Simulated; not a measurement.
## Surface bands of Ba(100), 11 layers

Aim: the slab bands of Ba(100), 11 layers, with their weight on the outer layers.

Calculated with an electronic-structure code; plane-wave DFT, PBE, built-in PAW, in the first sound run; inputs show where later runs differ.

**1. Starting point**

The cell holds 11 atoms: 11 Ba. Cell: a = 5.020 Å, b = 5.020 Å, c = 43.100 Å, α = 90.0°, β = 90.0°, γ = 90.0°. Vacuum lies along c.

**2. Relaxation**

The structure is relaxed first, because levels and dipoles at a surface follow the positions of the outer atoms.

The input, input.yaml:

```yaml
crystal:
  lattice:
    - [5.02, 0.0, 0.0]
    - [0.0, 5.02, 0.0]
    - [0.0, 0.0, 43.1]
  atoms:
    - { symbol: Ba, position: [0.0, 0.0, 0.2088167053] }
    - { symbol: Ba, position: [0.5, 0.5, 0.2670533643] }
    - { symbol: Ba, position: [0.0, 0.0, 0.3252900232] }
    - { symbol: Ba, position: [0.5, 0.5, 0.3835266821] }
    - { symbol: Ba, position: [0.0, 0.0, 0.4417633411] }
    - { symbol: Ba, position: [0.5, 0.5, 0.5] }
    - { symbol: Ba, position: [0.0, 0.0, 0.5582366589] }
    - { symbol: Ba, position: [0.5, 0.5, 0.6164733179] }
    - { symbol: Ba, position: [0.0, 0.0, 0.6747099768] }
    - { symbol: Ba, position: [0.5, 0.5, 0.7329466357] }
    - { symbol: Ba, position: [0.0, 0.0, 0.7911832947] }
kpoints:
  mp_grid: { grid: [8, 8, 1] }
hamiltonian:
  xc: pbe
scf:
  occupations: { method: fermi_dirac, width: 0.1 }
  convergence: { dr2_threshold: 1.0e-08 }
efield:
  axis: 3
  dipole_correction: true
  ramp_position: 0.97
  ramp_width: 0.06
relax:
  f_tol: 0.01
  max_steps: 60
  constraints: [{ sites: [3, 4, 5, 6, 7] }]
output:
  write_potential: true
  write_density: true
  volumetric_format: npy
```

On the command line:

```console
> dft run input.yaml --threads 4 --pin off --max-ram 6144MiB --backend cpu --events-out ev --progress --plain --runs-dir out
```

Numbers of over 12 decimals in the logs are rounded to 6 here.

The program printed:

```text
Engine: dft, aarch64-unknown-linux-gnu
Pseudopotentials: kind: paw
Pseudopotential: Ba, paw, valence charge 10, recommended cutoff 420 eV (normal), Ba.paw
Functional definition: PBE
  parameter kappa = 0.804
  parameter beta = 0.066725
  exchange = pbe_x(kappa = kappa, mu = beta*pi^2/3)
  correlation = pbe_c(beta = beta)
Crystal: 11 atoms, lattice volume = 1086.137 Å³
Basis set: ecut = 420 eV, 21269 PW (Γ), exchange–correlation on 72×72×600 points (8 copies of the dense FFT grid, shifted against one another)
Bands: 66, of which v1, the nominal top of the filled ones, is band 55 counted from 1 (54 counted from 0)
Symmetry: 8 space group operations
k-points: 15 of 64
Non-local potential: Ba, projectors of the file, l = 0: 3, l = 1: 2, l = 2: 2, l = 3: 2
PAW form: soft (Blöchl's): semilocal exchange-correlation on the pseudo side does not see the compensation charge
PAW one-centre angular grid: Ba, 194 points (default); XC on 64 Gauss nodes
Initial density: superposition of atomic densities (neutral atoms: chi_scale 0, normalization atom), corrected by the library's trained network
Initial wavefunctions: pseudopotential atomic-orbital guess
Functional: x = pbe(κ = 0.804, μ = 0.219515), c = pbe(β = 0.066725)
SCF iter   1: F=—  HF=-65444.183048 eV  |F-HF|=—  |Δ(HF+E_count)|=         —  Δρ=9.47e-4  dr2=2.47e-1  ethr=1.77e-3  p=0.000 e·Å  D=4.80e-14 V/Å  ΔV_dip=-0.00 eV  dr2_dipole=5.63e-9  V_vac-E_F(+/−)=2.32/2.32 eV  ⟨swp⟩=16.8  Hψ=17179  notcnv=0  defer=1
efield: sawtooth ramp at fractional position 0.9700 (set: `efield.ramp_position`, or a place that a band, a saddle search or an elastic batch's reference lends), width 0.0600; the density the first Hamiltonian is built on has a dipole p = 0.000 e·Å; the dipole correction subtracts the counter field D = 4.80e-14 V/Å, which shifts the + side's vacuum level by -0.00 eV against the − side's; the planar-averaged density in the ramp window peaks in size at 2.4e-5 e/Å³
automatic band count: the SCF goes on with 77 bands, as 66 were too few: the levels above may hold too much charge
preconditioner: auto → LDOS  [metal: Δε(μ)=0.030 eV  Ē_g=1.593 eV  σ=0.100 eV  W_gap=0.07  n_scr=128 (ndim 8)  ℏωp=5.3 eV  f_vac=0.314  D(μ)=15.63/eV (n_scr^D=74)  β→1.0]
SCF iter   2: F=—  HF=-65444.179027 eV  |F-HF|=—  |Δ(HF+E_count)|=   4.02e-3  Δρ=3.26e-4  dr2=1.04e-2  ethr=2.24e-4  p=0.000 e·Å  D=1.50e-7 V/Å  ΔV_dip=-0.00 eV  dr2_dipole=3.94e-11  V_vac-E_F(+/−)=2.35/2.35 eV  ⟨swp⟩=1.9  Hψ=1507  notcnv=0
SCF iter   3: F=—  HF=-65444.179852 eV  |F-HF|=—  |Δ(HF+E_count)|=   8.25e-4  Δρ=1.10e-4  dr2=5.45e-4  ethr=9.43e-6  p=-0.000 e·Å  D=-4.70e-7 V/Å  ΔV_dip=0.00 eV  dr2_dipole=3.81e-9  V_vac-E_F(+/−)=2.36/2.36 eV  ⟨swp⟩=2.9  Hψ=1552  notcnv=0
SCF iter   4: F=—  HF=-65444.179955 eV  |F-HF|=—  |Δ(HF+E_count)|=   1.03e-4  Δρ=5.27e-5  dr2=1.38e-4  ethr=4.95e-7  p=0.000 e·Å  D=1.23e-7 V/Å  ΔV_dip=-0.00 eV  dr2_dipole=3.43e-10  V_vac-E_F(+/−)=2.36/2.36 eV  ⟨swp⟩=2.0  Hψ=1996  notcnv=0
SCF iter   5: F=—  HF=-65444.179958 eV  |F-HF|=—  |Δ(HF+E_count)|=   2.97e-6  Δρ=1.15e-5  dr2=3.93e-6  ethr=1.25e-7  p=-0.000 e·Å  D=-7.76e-8 V/Å  ΔV_dip=0.00 eV  dr2_dipole=9.21e-11  V_vac-E_F(+/−)=2.36/2.36 eV  ⟨swp⟩=2.0  Hψ=1801  notcnv=0
SCF iter   6: F=—  HF=-65444.179950 eV  |F-HF|=—  |Δ(HF+E_count)|=   7.81e-6  Δρ=4.38e-6  dr2=4.01e-7  ethr=3.58e-9  p=-0.000 e·Å  D=-1.38e-8 V/Å  ΔV_dip=0.00 eV  dr2_dipole=3.93e-12  V_vac-E_F(+/−)=2.36/2.36 eV  ⟨swp⟩=2.5  Hψ=2040  notcnv=0
SCF iter   7: F=—  HF=-65444.179950 eV  |F-HF|=—  |Δ(HF+E_count)|=   1.37e-9  Δρ=9.53e-7  dr2=2.47e-8  ethr=3.65e-10  p=0.000 e·Å  D=1.57e-8 V/Å  ΔV_dip=-0.00 eV  dr2_dipole=1.93e-14  V_vac-E_F(+/−)=2.36/2.36 eV  ⟨swp⟩=2.1  Hψ=1960  notcnv=0
SCF iter   8: F=-65444.179950 eV  HF=-65444.179950 eV  |F-HF|=4.39e-9  |Δ(HF+E_count)|=   5.49e-9  Δρ=4.06e-7  dr2=6.69e-9  ethr=9.09e-12  p=-0.000 e·Å  D=-2.78e-9 V/Å  ΔV_dip=0.00 eV  dr2_dipole=8.30e-13  V_vac-E_F(+/−)=2.36/2.36 eV  ⟨swp⟩=10.7  Hψ=8226  notcnv=0
SCF 1 converged in 8 iterations: F = -65444.179950 eV  dr2 = 6.69e-9
  Residual-converged pass: ⟨swp⟩=1.1  Hψ=1216  notcnv=0  max |occ|·‖R‖ = 7.1e-9 eV (tolerance 1.0e-8 eV)  dr2=6.69e-9  dr2_onsite=6.01e-11  max |Δocc| = 8.4e-10
  greatest PAW one-centre occupation: 0.959 electrons in one spin orbital (limit 2), on the Ba atom at site 10 (counted from 0), in its partial waves of l = 0
relax step   1: F+E_penalty+E_count = -65444.17994989 eV  Δ(F+E_penalty+E_count) = +0.000e0 eV  max|allowed force component| = 1.189e-1 eV/Å  Δτ_max = 0.0000 Å  (8 SCF iters, accepted)
Bands: 77, of which v1, the nominal top of the filled ones, is band 55 counted from 1 (54 counted from 0)
Initial density: handed on by an earlier stage of this run
Initial wavefunctions: those handed on with the density
iter 1 solved again at ethr=1.50e-5 eV; its pass at ethr=3.10e-3 eV (dr2=1.65e-2 eV) is discarded
SCF iter   1: F=—  HF=-65444.188072 eV  |F-HF|=—  |Δ(HF+E_count)|=         —  Δρ=2.76e-4  dr2=1.48e-2  ethr=1.50e-5  p=-0.000 e·Å  D=-2.78e-9 V/Å  ΔV_dip=0.00 eV  dr2_dipole=1.32e-10  V_vac-E_F(+/−)=2.36/2.36 eV  ⟨swp⟩=2.0  Hψ=3183  notcnv=0
efield: sawtooth ramp at fractional position 0.9700 (set: `efield.ramp_position`, or a place that a band, a saddle search or an elastic batch's reference lends), width 0.0600; the density the first Hamiltonian is built on has a dipole p = -0.000 e·Å; the dipole correction subtracts the counter field D = -2.78e-9 V/Å, which shifts the + side's vacuum level by +0.00 eV against the − side's; the planar-averaged density in the ramp window peaks in size at 2.2e-6 e/Å³
preconditioner: auto → LDOS  [metal: Δε(μ)=0.022 eV  Ē_g=1.590 eV  σ=0.100 eV  W_gap=0.05  n_scr=128 (ndim 8)  ℏωp=5.3 eV  f_vac=0.313  D(μ)=15.27/eV (n_scr^D=72)  β→1.0]
SCF iter   2: F=—  HF=-65444.187207 eV  |F-HF|=—  |Δ(HF+E_count)|=   8.65e-4  Δρ=7.30e-5  dr2=5.94e-4  ethr=1.34e-5  p=-0.000 e·Å  D=-1.87e-8 V/Å  ΔV_dip=0.00 eV  dr2_dipole=7.61e-11  V_vac-E_F(+/−)=2.36/2.36 eV  ⟨swp⟩=1.2  Hψ=1158  notcnv=0
SCF iter   3: F=—  HF=-65444.187252 eV  |F-HF|=—  |Δ(HF+E_count)|=   4.50e-5  Δρ=2.07e-5  dr2=1.36e-5  ethr=5.40e-7  p=0.000 e·Å  D=3.20e-7 V/Å  ΔV_dip=-0.00 eV  dr2_dipole=2.19e-11  V_vac-E_F(+/−)=2.36/2.36 eV  ⟨swp⟩=2.0  Hψ=1385  notcnv=0
SCF iter   4: F=—  HF=-65444.187287 eV  |F-HF|=—  |Δ(HF+E_count)|=   3.52e-5  Δρ=9.11e-6  dr2=4.12e-6  ethr=1.23e-8  p=0.000 e·Å  D=9.46e-8 V/Å  ΔV_dip=-0.00 eV  dr2_dipole=1.29e-13  V_vac-E_F(+/−)=2.36/2.36 eV  ⟨swp⟩=2.5  Hψ=1902  notcnv=0
[...]
SCF iter   4: F=—  HF=-65444.191532 eV  |F-HF|=—  |Δ(HF+E_count)|=   4.72e-5  Δρ=2.77e-5  dr2=4.08e-5  ethr=2.85e-7  p=0.000 e·Å  D=4.24e-7 V/Å  ΔV_dip=-0.00 eV  dr2_dipole=1.22e-11  V_vac-E_F(+/−)=2.36/2.36 eV  ⟨swp⟩=2.1  Hψ=1424  notcnv=0
SCF iter   5: F=—  HF=-65444.191555 eV  |F-HF|=—  |Δ(HF+E_count)|=   2.30e-5  Δρ=6.80e-6  dr2=4.27e-6  ethr=3.71e-8  p=0.000 e·Å  D=1.73e-7 V/Å  ΔV_dip=-0.00 eV  dr2_dipole=5.57e-13  V_vac-E_F(+/−)=2.36/2.36 eV  ⟨swp⟩=2.0  Hψ=1855  notcnv=0
SCF iter   6: F=—  HF=-65444.191521 eV  |F-HF|=—  |Δ(HF+E_count)|=   3.35e-5  Δρ=2.37e-6  dr2=3.10e-7  ethr=3.88e-9  p=0.000 e·Å  D=4.71e-8 V/Å  ΔV_dip=-0.00 eV  dr2_dipole=8.19e-13  V_vac-E_F(+/−)=2.36/2.36 eV  ⟨swp⟩=2.1  Hψ=1405  notcnv=0
SCF iter   7: F=—  HF=-65444.191521 eV  |F-HF|=—  |Δ(HF+E_count)|=   6.18e-9  Δρ=6.62e-7  dr2=5.80e-8  ethr=2.82e-10  p=0.000 e·Å  D=1.75e-8 V/Å  ΔV_dip=-0.00 eV  dr2_dipole=7.91e-15  V_vac-E_F(+/−)=2.36/2.36 eV  ⟨swp⟩=2.3  Hψ=1839  notcnv=0
SCF iter   8: F=-65444.191521 eV  HF=-65444.191521 eV  |F-HF|=5.17e-9  |Δ(HF+E_count)|=   3.58e-9  Δρ=2.83e-7  dr2=7.43e-9  ethr=9.09e-12  p=0.000 e·Å  D=1.46e-9 V/Å  ΔV_dip=-0.00 eV  dr2_dipole=3.92e-13  V_vac-E_F(+/−)=2.36/2.36 eV  ⟨swp⟩=8.4  Hψ=7889  notcnv=0
SCF 3 converged in 8 iterations: F = -65444.191521 eV  dr2 = 7.43e-9
relax step   3: F+E_penalty+E_count = -65444.19152148 eV  Δ(F+E_penalty+E_count) = -4.275e-3 eV  max|allowed force component| = 9.703e-3 eV/Å  Δτ_max = 0.0473 Å  (8 SCF iters, accepted)
SCF iter   1: F=—  HF=-65444.191749 eV  |F-HF|=—  |Δ(HF+E_count)|=         —  Δρ=1.07e-4  dr2=3.40e-3  ethr=8.14e-5  p=0.000 e·Å  D=1.46e-9 V/Å  ΔV_dip=-0.00 eV  dr2_dipole=3.29e-13  V_vac-E_F(+/−)=2.36/2.36 eV  ⟨swp⟩=3.3  Hψ=1958  notcnv=0
efield: sawtooth ramp at fractional position 0.9700 (set: `efield.ramp_position`, or a place that a band, a saddle search or an elastic batch's reference lends), width 0.0600; the density the first Hamiltonian is built on has a dipole p = 0.000 e·Å; the dipole correction subtracts the counter field D = 1.46e-9 V/Å, which shifts the + side's vacuum level by -0.00 eV against the − side's; the planar-averaged density in the ramp window peaks in size at 2.6e-6 e/Å³
preconditioner: auto → LDOS  [metal: Δε(μ)=0.006 eV  Ē_g=1.589 eV  σ=0.100 eV  W_gap=0.01  n_scr=128 (ndim 8)  ℏωp=5.3 eV  f_vac=0.311  D(μ)=15.39/eV (n_scr^D=72)  β→1.0]
SCF iter   2: F=—  HF=-65444.191676 eV  |F-HF|=—  |Δ(HF+E_count)|=   7.29e-5  Δρ=2.34e-5  dr2=1.82e-5  ethr=3.09e-6  p=-0.000 e·Å  D=-3.15e-7 V/Å  ΔV_dip=0.00 eV  dr2_dipole=7.83e-12  V_vac-E_F(+/−)=2.35/2.35 eV  ⟨swp⟩=1.1  Hψ=1336  notcnv=0
SCF iter   3: F=—  HF=-65444.191718 eV  |F-HF|=—  |Δ(HF+E_count)|=   4.20e-5  Δρ=9.97e-6  dr2=4.26e-6  ethr=1.65e-8  p=-0.000 e·Å  D=-1.11e-7 V/Å  ΔV_dip=0.00 eV  dr2_dipole=3.28e-12  V_vac-E_F(+/−)=2.36/2.36 eV  ⟨swp⟩=3.0  Hψ=2166  notcnv=0
SCF iter   4: F=—  HF=-65444.191683 eV  |F-HF|=—  |Δ(HF+E_count)|=   3.45e-5  Δρ=6.09e-6  dr2=2.07e-6  ethr=3.87e-9  p=0.000 e·Å  D=1.02e-8 V/Å  ΔV_dip=-0.00 eV  dr2_dipole=1.28e-11  V_vac-E_F(+/−)=2.36/2.36 eV  ⟨swp⟩=2.1  Hψ=1900  notcnv=0
SCF iter   5: F=—  HF=-65444.191683 eV  |F-HF|=—  |Δ(HF+E_count)|=   1.43e-7  Δρ=1.63e-6  dr2=1.08e-7  ethr=1.88e-9  p=0.000 e·Å  D=2.16e-8 V/Å  ΔV_dip=-0.00 eV  dr2_dipole=1.68e-13  V_vac-E_F(+/−)=2.36/2.36 eV  ⟨swp⟩=2.5  Hψ=1874  notcnv=0
SCF iter   6: F=-65444.191683 eV  HF=-65444.191683 eV  |F-HF|=1.75e-9  |Δ(HF+E_count)|=  1.60e-10  Δρ=3.99e-7  dr2=5.17e-9  ethr=9.09e-12  p=0.000 e·Å  D=6.34e-9 V/Å  ΔV_dip=-0.00 eV  dr2_dipole=2.04e-16  V_vac-E_F(+/−)=2.36/2.36 eV  ⟨swp⟩=10.9  Hψ=8333  notcnv=0
SCF 4 converged in 6 iterations: F = -65444.191683 eV  dr2 = 5.17e-9
relax step   4: F+E_penalty+E_count = -65444.19168327 eV  Δ(F+E_penalty+E_count) = -1.618e-4 eV  max|allowed force component| = 2.073e-3 eV/Å  Δτ_max = 0.0132 Å  (6 SCF iters, accepted)
NSCF: frozen V_eff on 15 k-points
the band table was solved once a step of the walk had ended and its energy, with any forces and stress, was formed, with the checks that follow a solve (5323 applications of the Hamiltonian). They found nothing against the state; the energy, forces and stress were not computed again (output.eigenvalues in the input reference)
WARN: The output density's exchange-correlation potential varies sharply where the density is thin. Do not read a vacuum level from v_tot or v_xc, or from such a field of the output density. On a cell that repeats whose density bears no net charge and no dipole along the vacuum's axis use v_es (v_loc + v_h of the components); under efield.dipole_correction with no amplitude use v_es + v_field, which holds any externa [...]
SCF converged after 6 iterations
Free energy (F): -65444.191683 eV
Harris-Foulkes:  -65444.191683 eV  (|F-HF|=1.75e-9)
Internal energy: -65443.656736 eV  (E = F + TS)
E sigma→0 (E₀):  -65443.924210 eV
Entropy (-TS):   -0.534947 eV (-48.632 meV/atom)
Fermi energy:    2.936841 eV
Dipole field:    D = 0.000000 V/Å  (p = 0.000000 e·Å, saw-weighted, corrected)
Work function:   Φ+ = 2.3575 eV   Φ− = 2.3575 eV
Levels:          The Fermi level and band energies are counted from a zero that moves with the ramp; work functions are not
--- Per-component energies (eV) ---
  E_band       = -1263.457135
  E_kinetic    = 1827.380031
  E_local      = -44740.185547  (includes V_loc(G=0)·N_el)
  E_nonlocal   = 627.673155
  E_hartree    = 21440.547562
  E_xc         = -1829.263403
  E_vxc        = -1466.126388  (∫ρ·V_xc dr)
  E_paw        = -57483.918970  (= ΣΔE_a)
  E_vpaw       = -393.298022  (= ΣTr[D̂ρ^β])
  E_aug_tail   = -0.000019  (compensation charges beyond the density's cutoff)
  E_efield     = 0.000000  (sawtooth field / dipole correction)
  E_vefield    = 0.000000  (∫n·V_field dr)
  E_ewald      = 14714.110456
  E_smearing   = -0.534947  (= −TS)
  E_closure    = -0.000000  (closes the sum)
  Σ components = -65444.191683   (vs F -65444.191683, Δ=0.00e0)
--- Forces (eV/Å), atoms counted from 1 ---
  atom   1  Ba     0.00000000     0.00000000     0.00137421
  atom   2  Ba     0.00000000     0.00000000     0.00159596
  atom   3  Ba    -0.00000000     0.00000000    -0.00207300
  atom   4  Ba    -0.00000000     0.00000000    -0.00692120
  atom   5  Ba    -0.00000000     0.00000000     0.00391014
  atom   6  Ba     0.00000000     0.00000000     0.00000006
  atom   7  Ba     0.00000000     0.00000000    -0.00391055
  atom   8  Ba    -0.00000000     0.00000000     0.00692144
  atom   9  Ba     0.00000000     0.00000000     0.00207297
  atom  10  Ba     0.00000000     0.00000000    -0.00159602
  atom  11  Ba     0.00000000     0.00000000    -0.00137404
  max |Σ_I F_I| component: 3.47e-8 eV/Å
--- Band table (eV; the first three rows and the last of 15) ---
  k-point 0: bands = [... 51 lower, 2.4264, 2.4348, 2.5006, 2.5259, 2.5697, 2.6145, 2.6927, 2.9324, ... 18 higher]
  k-point 1: bands = [... 51 lower, 2.5057, 2.5249, 2.5573, 2.6018, 2.6455, 2.6652, 2.7817, 2.9892, ... 18 higher]
  k-point 2: bands = [... 51 lower, 2.5548, 2.6699, 2.6777, 2.7012, 2.7431, 2.8653, 3.0408, 3.2220, ... 18 higher]
  k-point 14: bands = [... 51 lower, 2.9385, 3.1520, 3.2863, 3.3418, 3.3418, 3.3432, 3.3432, 3.3653, ... 18 higher]
--- Relaxed structure (4 steps of the walk, 4 accepted, 0 SCFs on fresh bases) ---
  F+E_penalty+E_count = -65444.19168327 eV   max|allowed force component| = 2.073e-3 eV/Å
  atoms:
    - { symbol: Ba, position: [0, 0.0, 0.207668] }
    - { symbol: Ba, position: [0.500000, 0.500000, 0.268418] }
    - { symbol: Ba, position: [0, 0.0, 0.324856] }
    - { symbol: Ba, position: [0.500000, 0.500000, 0.383527] }
    - { symbol: Ba, position: [0.0, 0.0, 0.4417633411] }
    - { symbol: Ba, position: [0.500000, 0.500000, 0.5] }
    - { symbol: Ba, position: [0.0, 0.0, 0.5582366589] }
    - { symbol: Ba, position: [0.500000, 0.500000, 0.6164733179] }
    - { symbol: Ba, position: [0, 0.0, 0.675144] }
    - { symbol: Ba, position: [0.500000, 0.500000, 0.731582] }
    - { symbol: Ba, position: [0, 0.0, 0.792332] }
```

The job ended after 4.4 min (4 threads of Arm Neoverse N1, shared host; peak memory 2.4 GiB).

The steps of the relaxation:

```csv
step,energy less that of the first step (eV),largest force component (eV/Å)
1,0.0000,0.1189
2,-0.0073,0.0733
3,-0.0116,0.0097
4,-0.0117,0.0021
```

Forces are held to the 8 operations that the run works with; a distortion that breaks them can't arise in this run.

The atoms that moved most (Å):

```csv
atom,dx,dy,dz,length
Ba10,0.000,0.000,-0.059,0.059
Ba2,0.000,0.000,0.059,0.059
Ba1,0.000,0.000,-0.050,0.050
Ba11,0.000,0.000,0.050,0.050
Ba9,0.000,0.000,0.019,0.019
Ba3,0.000,0.000,-0.019,0.019
```

Numbers from this step:

| Quantity | Value |
| --- | --- |
| energy at zero smearing | -65443.9242 eV |
| work function, upper face | 2.357 eV |

The relaxation took 4 steps and lowered the energy by 0.012 eV; the largest force on the free atoms ends at 0.0021 eV/Å.

The work function of the upper face is 2.36 eV.

(Part 1 of 3 ends here.)

[Logs are printed without paths, hosts, clocks, repeated set-up lines and the standing remarks that a program may print on its own settings, such as how far it seeks lower states.]

[Hosts, paths, dates, database ids (printed as entryN), source tags and the programs' standing remarks are cut or masked in the printed files.]

[Maps of the electrostatic potential energy from the program leave out the sawtooth potential of an applied field or a dipole correction, so their vacuum need not be flat; planar profiles and work functions include it.]
